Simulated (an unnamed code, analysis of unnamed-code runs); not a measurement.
# Li2O (Fm-3m): the host for defect calculations

Aim: the runs on the perfect crystal Li2O (Fm-3m) that a defect calculation needs first.

Method: plane-wave PAW DFT, LDA; relaxation of the defect-free supercell from its symmetric sites, in the first sound run; inputs show where later runs differ, in the unnamed code.

## Step 1: Starting point

The cell holds 48 atoms: 32 Li and 16 O. Cell: a = 7.784 Å, b = 7.784 Å, c = 7.784 Å, α = 109.5°, β = 109.5°, γ = 109.5°.

## Step 2: Defect free supercell relaxed from its symmetric sites

This cell, the one that will hold the defects, is built from the relaxed host. Symmetry fixes every atom, so this run gives the energy of the symmetric cell at the supercell's k-points, the reference for the test of stability.

Contents of pristine.symmetric/input.yaml:

```yaml
crystal:
  lattice:
    - [-4.4939078773, 4.4939078773, 4.4939078773]
    - [4.4939078773, -4.4939078773, 4.4939078773]
    - [4.4939078773, 4.4939078773, -4.4939078773]
  atoms:
    - { symbol: Li, position: [0.0, 0.0, 0.25] }
    - { symbol: Li, position: [0.0, 0.25, 0.0] }
    - { symbol: Li, position: [0.0, 0.5, 0.75] }
    - { symbol: Li, position: [0.0, 0.75, 0.5] }
    - { symbol: Li, position: [0.25, 0.0, 0.0] }
    - { symbol: Li, position: [0.25, 0.25, 0.75] }
    - { symbol: Li, position: [0.25, 0.5, 0.5] }
    - { symbol: Li, position: [0.25, 0.75, 0.25] }
    - { symbol: Li, position: [0.5, 0.0, 0.75] }
    - { symbol: Li, position: [0.5, 0.25, 0.5] }
    - { symbol: Li, position: [0.5, 0.5, 0.25] }
    - { symbol: Li, position: [0.5, 0.75, 0.0] }
    - { symbol: Li, position: [0.75, 0.0, 0.5] }
    - { symbol: Li, position: [0.75, 0.25, 0.25] }
    - { symbol: Li, position: [0.75, 0.5, 0.0] }
    - { symbol: Li, position: [0.75, 0.75, 0.75] }
    - { symbol: Li, position: [0.0, 0.0, 0.75] }
    - { symbol: Li, position: [0.0, 0.25, 0.5] }
    - { symbol: Li, position: [0.0, 0.5, 0.25] }
    - { symbol: Li, position: [0.0, 0.75, 0.0] }
    - { symbol: Li, position: [0.25, 0.0, 0.5] }
    - { symbol: Li, position: [0.25, 0.25, 0.25] }
    - { symbol: Li, position: [0.25, 0.5, 0.0] }
    - { symbol: Li, position: [0.25, 0.75, 0.75] }
    - { symbol: Li, position: [0.5, 0.0, 0.25] }
    - { symbol: Li, position: [0.5, 0.25, 0.0] }
    - { symbol: Li, position: [0.5, 0.5, 0.75] }
    - { symbol: Li, position: [0.5, 0.75, 0.5] }
    - { symbol: Li, position: [0.75, 0.0, 0.0] }
    - { symbol: Li, position: [0.75, 0.25, 0.75] }
    - { symbol: Li, position: [0.75, 0.5, 0.5] }
    - { symbol: Li, position: [0.75, 0.75, 0.25] }
    - { symbol: O, position: [0.0, 0.0, 0.0] }
    - { symbol: O, position: [0.0, 0.25, 0.75] }
    - { symbol: O, position: [0.0, 0.5, 0.5] }
    - { symbol: O, position: [0.0, 0.75, 0.25] }
    - { symbol: O, position: [0.25, 0.0, 0.75] }
    - { symbol: O, position: [0.25, 0.25, 0.5] }
    - { symbol: O, position: [0.25, 0.5, 0.25] }
    - { symbol: O, position: [0.25, 0.75, 0.0] }
    - { symbol: O, position: [0.5, 0.0, 0.5] }
    - { symbol: O, position: [0.5, 0.25, 0.25] }
    - { symbol: O, position: [0.5, 0.5, 0.0] }
    - { symbol: O, position: [0.5, 0.75, 0.75] }
    - { symbol: O, position: [0.75, 0.0, 0.25] }
    - { symbol: O, position: [0.75, 0.25, 0.0] }
    - { symbol: O, position: [0.75, 0.5, 0.75] }
    - { symbol: O, position: [0.75, 0.75, 0.5] }
basis:
  ecutwfc: 420
  xc_grid: 2
hamiltonian:
  xc: lda
kpoints:
  mp_grid: { grid: [1, 1, 1] }
scf:
  occupations: { method: fermi_dirac, width: 0.01 }
  max_iter: 80
output:
  forces: true
relax:
  f_tol: 0.01
  max_steps: 60
  escape_saddle: false
checkpoint:
  write: "../pristine.symmetric.run"
  compress: false
  write_wavefunctions: false
  write_every: 100000
```

On the command line:

```
$ dft run input.yaml --threads 4 --pin off --max-ram 7536MiB --backend cpu --events-out ev --progress --plain --runs-dir out
```

Numbers of over 12 decimals in the logs are rounded to 6 here.

The log of the run:

```text
[... repeated set-up lines and file paths are left out, and long positions are rounded to six places ...]
Engine: dft, x86_64-unknown-linux-gnu
Pseudopotentials: kind: paw
Pseudopotential: Li, paw, valence charge 3, recommended cutoff 420 eV (normal), Li.paw
Pseudopotential: O, paw, valence charge 6, recommended cutoff 420 eV (normal), O.paw
Functional definition: SPW92
  exchange = slater_x
  correlation = pw_c
Crystal: 48 atoms, lattice volume = 363.022 Å³
Basis set: ecut = 420 eV, 7011 PW (Γ), exchange–correlation on 108×108×108 points (8 copies of the dense FFT grid, shifted against one another)
Bands: 144, of which v1, the nominal top of the filled ones, is band 96 counted from 1 (95 counted from 0)
Symmetry: 768 space group operations
Space group: Fm-3m (ITA 225), of the structure as read, at distance tolerance 7.1e-5 Å
k-points: 1
Non-local potential: Li, projectors of the file, l = 0: 3, l = 1: 2, l = 2: 1
Non-local potential: O, projectors of the file, l = 0: 2, l = 1: 2, l = 2: 1
PAW form: soft (Blöchl's): semilocal exchange-correlation on the pseudo side does not see the compensation charge
PAW frozen core: O, regenerated for the run's functional, and the local potential with it (the file was generated under x = pbe(κ = 0.804, μ = 0.219515), c = pbe(β = 0.066725))
PAW one-centre angular grid: Li, 110 points (default); XC on 64 Gauss nodes
PAW one-centre angular grid: O, 110 points (default); XC on 64 Gauss nodes
Initial density: superposition of atomic densities (neutral atoms: chi_scale 0, normalization atom), corrected by the library's trained network
Initial wavefunctions: pseudopotential atomic-orbital guess
Functional: x = slater, c = lda
SCF iter   1: F=—  HF=-15390.496819 eV  |F-HF|=—  |Δ(HF+E_count)|=         —  Δρ=1.50e-2  dr2=6.55e-1  ethr=1.77e-3  ⟨swp⟩=6.0  Hψ=618  notcnv=0  defer=6
preconditioner: auto → Resta (q_TF=auto, 2.454 Å⁻¹)  ε∞=3.0  [insulator: Δε(μ)=4.715 eV  Ē_g=15.503 eV  σ=0.010 eV  W_gap=1.00  n_scr=86 (ndim 8)  ℏωp=22.0 eV  f_vac=0.000  D(μ)=0.00/eV (n_scr^D=0)  ε∞_Penn≈3.0]
SCF iter   2: F=—  HF=-15390.204648 eV  |F-HF|=—  |Δ(HF+E_count)|=   2.92e-1  Δρ=5.45e-3  dr2=8.88e-2  ethr=3.41e-4  ⟨swp⟩=2.0  Hψ=200  notcnv=0  defer=44
SCF iter   3: F=—  HF=-15390.155797 eV  |F-HF|=—  |Δ(HF+E_count)|=   4.89e-2  Δρ=9.62e-4  dr2=2.00e-3  ethr=4.63e-5  ⟨swp⟩=3.0  Hψ=201  notcnv=0  defer=44
SCF iter   4: F=—  HF=-15390.155341 eV  |F-HF|=—  |Δ(HF+E_count)|=   4.56e-4  Δρ=1.37e-4  dr2=5.57e-5  ethr=1.04e-6  ⟨swp⟩=2.0  Hψ=112  notcnv=0  defer=44
SCF iter   5: F=—  HF=-15390.155318 eV  |F-HF|=—  |Δ(HF+E_count)|=   2.31e-5  Δρ=2.38e-5  dr2=1.10e-6  ethr=2.90e-8  ⟨swp⟩=2.0  Hψ=133  notcnv=0  defer=44
SCF iter   6: F=-15390.155318 eV  HF=-15390.155318 eV  |F-HF|=9.05e-8  |Δ(HF+E_count)|=   1.02e-7  Δρ=6.37e-6  dr2=9.59e-8  ethr=5.21e-11  ⟨swp⟩=4.0  Hψ=400  notcnv=0
SCF 1 converged in 6 iterations: F = -15390.155318 eV  dr2 = 9.59e-8
  greatest PAW one-centre occupation: 1.001 electrons in one spin orbital (limit 2), on the Li atom at site 15 (counted from 0), in its partial waves of l = 0
relax step   1: F+E_penalty+E_count = -15390.15531764 eV  Δ(F+E_penalty+E_count) = +0.000e0 eV  max|allowed force component| = 5.869e-25 eV/Å  Δτ_max = 0.0000 Å  (6 SCF iters, accepted)
SCF converged after 6 iterations
Free energy (F): -15390.155318 eV
Harris-Foulkes:  -15390.155318 eV  (|F-HF|=9.05e-8)
Internal energy: -15390.155318 eV  (E = F + TS)
E sigma→0 (E₀):  -15390.155318 eV
Fermi energy:    5.645345 eV
--- Per-component energies (eV) ---
  E_band       = -2655.285399
  E_kinetic    = 3573.091747
  E_local      = -8757.396148  (includes V_loc(G=0)·N_el)
  E_nonlocal   = -247.686983
  E_hartree    = 2864.022393
  E_xc         = -1541.105810
  E_vxc        = -1989.065106  (∫ρ·V_xc dr)
  E_paw        = -2953.209885  (= ΣΔE_a)
  E_vpaw       = -962.338363  (= ΣTr[D̂ρ^β])
  E_aug_tail   = 0.040922  (compensation charges beyond the density's cutoff)
  E_ewald      = -8329.462298
  E_core_change = 1.550744  (= ΣΔE_core)
  E_smearing   = -0.000000  (= −TS)
  E_closure    = -0.000000  (closes the sum)
  Σ components = -15390.155318   (vs F -15390.155318, Δ=0.00e0)
--- Forces (eV/Å), atoms counted from 1 ---
  atom   1  Li    -0.00000000    -0.00000000     0.00000000
  atom   2  Li    -0.00000000     0.00000000     0.00000000
  atom   3  Li    -0.00000000     0.00000000     0.00000000
  atom   4  Li    -0.00000000    -0.00000000     0.00000000
  atom   5  Li    -0.00000000     0.00000000     0.00000000
  atom   6  Li    -0.00000000     0.00000000     0.00000000
  atom   7  Li    -0.00000000     0.00000000     0.00000000
  atom   8  Li    -0.00000000     0.00000000     0.00000000
  atom   9  Li    -0.00000000     0.00000000     0.00000000
  atom  10  Li    -0.00000000     0.00000000     0.00000000
  atom  11  Li    -0.00000000     0.00000000     0.00000000
  atom  12  Li    -0.00000000     0.00000000     0.00000000
  atom  13  Li     0.00000000     0.00000000     0.00000000
  atom  14  Li    -0.00000000     0.00000000     0.00000000
  atom  15  Li    -0.00000000     0.00000000     0.00000000
  atom  16  Li    -0.00000000     0.00000000     0.00000000
  atom  17  Li     0.00000000    -0.00000000     0.00000000
  atom  18  Li     0.00000000    -0.00000000    -0.00000000
  atom  19  Li     0.00000000     0.00000000    -0.00000000
  atom  20  Li     0.00000000    -0.00000000    -0.00000000
  atom  21  Li     0.00000000    -0.00000000    -0.00000000
  atom  22  Li     0.00000000    -0.00000000     0.00000000
  atom  23  Li     0.00000000     0.00000000    -0.00000000
  atom  24  Li     0.00000000    -0.00000000    -0.00000000
  atom  25  Li     0.00000000    -0.00000000    -0.00000000
  atom  26  Li     0.00000000     0.00000000    -0.00000000
  atom  27  Li     0.00000000     0.00000000    -0.00000000
  atom  28  Li     0.00000000    -0.00000000    -0.00000000
  atom  29  Li     0.00000000    -0.00000000     0.00000000
  atom  30  Li     0.00000000    -0.00000000     0.00000000
  atom  31  Li     0.00000000     0.00000000    -0.00000000
  atom  32  Li     0.00000000     0.00000000    -0.00000000
  atom  33  O      0.00000000     0.00000000     0.00000000
  atom  34  O      0.00000000     0.00000000     0.00000000
  atom  35  O      0.00000000     0.00000000     0.00000000
  atom  36  O      0.00000000     0.00000000     0.00000000
  atom  37  O      0.00000000    -0.00000000     0.00000000
  atom  38  O      0.00000000     0.00000000    -0.00000000
  atom  39  O      0.00000000     0.00000000     0.00000000
  atom  40  O      0.00000000     0.00000000    -0.00000000
  atom  41  O      0.00000000    -0.00000000    -0.00000000
  atom  42  O      0.00000000    -0.00000000    -0.00000000
  atom  43  O      0.00000000     0.00000000     0.00000000
  atom  44  O      0.00000000    -0.00000000    -0.00000000
  atom  45  O      0.00000000     0.00000000    -0.00000000
  atom  46  O      0.00000000     0.00000000    -0.00000000
  atom  47  O      0.00000000    -0.00000000    -0.00000000
  atom  48  O      0.00000000     0.00000000    -0.00000000
  max |Σ_I F_I| component: 1.20e-23 eV/Å
--- Relaxed structure (1 steps of the walk, 1 accepted, 0 SCFs on fresh bases) ---
  F+E_penalty+E_count = -15390.15531764 eV   max|allowed force component| = 5.869e-25 eV/Å
  atoms:
    - { symbol: Li, position: [0.0, 0.0, 0.25] }
    - { symbol: Li, position: [0.0, 0.25, 0.0] }
    - { symbol: Li, position: [0.0, 0.500000, 0.750000] }
    - { symbol: Li, position: [0.0, 0.750000, 0.500000] }
    - { symbol: Li, position: [0.25, 0.0, 0.0] }
    - { symbol: Li, position: [0.250000, 0.250000, 0.750000] }
    - { symbol: Li, position: [0.25, 0.5, 0.5] }
    - { symbol: Li, position: [0.250000, 0.750000, 0.250000] }
    - { symbol: Li, position: [0.500000, 0.0, 0.750000] }
    - { symbol: Li, position: [0.5, 0.25, 0.5] }
    - { symbol: Li, position: [0.5, 0.5, 0.25] }
    - { symbol: Li, position: [0.500000, 0.750000, 0.0] }
    - { symbol: Li, position: [0.750000, 0.0, 0.500000] }
    - { symbol: Li, position: [0.750000, 0.250000, 0.250000] }
    - { symbol: Li, position: [0.750000, 0.500000, 0.0] }
    - { symbol: Li, position: [0.750000, 0.750000, 0.750000] }
    - { symbol: Li, position: [0.0, 0.0, 0.750000] }
    - { symbol: Li, position: [0.0, 0.250000, 0.5] }
    - { symbol: Li, position: [0.0, 0.5, 0.250000] }
    - { symbol: Li, position: [0.0, 0.750000, 0.0] }
    - { symbol: Li, position: [0.250000, 0.0, 0.5] }
    - { symbol: Li, position: [0.25, 0.25, 0.25] }
    - { symbol: Li, position: [0.250000, 0.5, 0.0] }
    - { symbol: Li, position: [0.25, 0.750000, 0.750000] }
    - { symbol: Li, position: [0.5, 0.0, 0.250000] }
    - { symbol: Li, position: [0.5, 0.250000, 0.0] }
    - { symbol: Li, position: [0.5, 0.5, 0.750000] }
    - { symbol: Li, position: [0.5, 0.750000, 0.5] }
    - { symbol: Li, position: [0.750000, 0.0, 0.0] }
    - { symbol: Li, position: [0.750000, 0.25, 0.750000] }
    - { symbol: Li, position: [0.750000, 0.5, 0.5] }
    - { symbol: Li, position: [0.750000, 0.750000, 0.25] }
    - { symbol: O, position: [0.0, 0.0, 0.0] }
    - { symbol: O, position: [0.0, 0.25, 0.75] }
    - { symbol: O, position: [0.0, 0.5, 0.5] }
    - { symbol: O, position: [0.0, 0.75, 0.25] }
    - { symbol: O, position: [0.25, 0.0, 0.75] }
    - { symbol: O, position: [0.25, 0.25, 0.5] }
    - { symbol: O, position: [0.25, 0.5, 0.25] }
    - { symbol: O, position: [0.25, 0.75, 0.0] }
    - { symbol: O, position: [0.5, 0.0, 0.5] }
    - { symbol: O, position: [0.5, 0.25, 0.25] }
    - { symbol: O, position: [0.5, 0.5, 0.0] }
    - { symbol: O, position: [0.5, 0.75, 0.75] }
    - { symbol: O, position: [0.75, 0.0, 0.25] }
    - { symbol: O, position: [0.75, 0.25, 0.0] }
    - { symbol: O, position: [0.75, 0.5, 0.75] }
    - { symbol: O, position: [0.75, 0.75, 0.5] }
```

Wall time 0.48 s (4 threads of AMD EPYC 9R45, shared host); peak memory 0.51 GiB.

The forces vanish from the start, and no atom moves.

(Continued in part 2 of 2.)

[Logs are printed without paths, hosts, clocks, repeated set-up lines and the standing remarks that a program may print on its own settings, such as how far it seeks lower states.]

[Hosts, paths, dates, database ids (printed as entryN), source tags and the programs' standing remarks are cut or masked in the printed files.]

[Runs of the host that timed out are not shown.]

[For some hosts the program warned that the k-mesh of the response run may be too coarse for force constants and the static dielectric constant; such warnings are not always shown.]
